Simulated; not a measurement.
```cif
data_snse2
_symmetry_space_group_name_H-M 'Fm-3m'
_symmetry_Int_Tables_number 225
_cell_length_a 6.7556
_cell_length_b 6.7556
_cell_length_c 6.7556
_cell_angle_alpha 90.000
_cell_angle_beta 90.000
_cell_angle_gamma 90.000
_cell_volume 308.32
loop_
_atom_site_label
_atom_site_type_symbol
_atom_site_symmetry_multiplicity
_atom_site_Wyckoff_symbol
_atom_site_fract_x
_atom_site_fract_y
_atom_site_fract_z
_atom_site_occupancy
Sn1 Sn 4 a 0.00000 0.00000 0.00000 1
Se1 Se 8 c 0.25000 0.75000 0.75000 1
_calc_subject 'SnSe2 (model cell, started as fluorite): phonons and vibrational spectra'
_calc_method 'DFT PBEsol, scalar-relativistic, plane waves, PAW'
_calc_program 'unnamed code'
_calc_settings_of_one_run 'cutoff 420 eV, 12×12×12 k-mesh, 4×4×4 q-mesh, Methfessel-Paxton occupations, smearing width 0.2 eV'
_calc_cost '5 runs, 28 min in all on 4 threads of Arm Neoverse V1, shared host (the runs of this entry)'
_calc_notes 'The structure was built from a prototype and need not be the compound’s stable phase. The program’s warnings: eigensolver not converged, phonon interpolation lacks quadrupole term and vibrations at or below zero. With no gap, or one that is small against the smearing, the frequencies hang on the k mesh and the smearing, most of all near Kohn anomalies. Spin-orbit coupling is left out, which can matter for the heavy elements here. A phonon run warned that its eigensolver left some bands unconverged in a pass. The starting cell was built on a prototype and not taken from a measurement, so the phase need not exist. These are harmonic frequencies at zero temperature: anharmonic shifts, linewidths and thermal expansion are left out.'
_calc_space_group_after_relaxation_within_0p01_a 'Fm-3m'
_calc_volume_per_atom '25.7 Å³'
_calc_electronic_character 'no gap on this mesh'
_calc_highest_optical_mode_at_the_zone_centre_no_lo_to_term '91.0 cm⁻¹'
_calc_lowest_optical_zone_centre_mode '90.4 cm⁻¹'
_calc_lowest_mode_on_the_q_mesh_acoustic_modes_at_gamma_apart '-160 cm⁻¹'
_calc_highest_frequency_on_the_path_or_at_a_solved_wavevector '105 cm⁻¹'
_calc_imaginary_modes_on_the_4x4x4_q_mesh 'yes'
```

[Logs are printed without paths, hosts, clocks, repeated set-up lines and the standing remarks that a program may print on its own settings, such as how far it seeks lower states.]

[Hosts, paths, dates, database ids (printed as entryN), source tags and the programs' standing remarks are cut or masked in the printed files.]
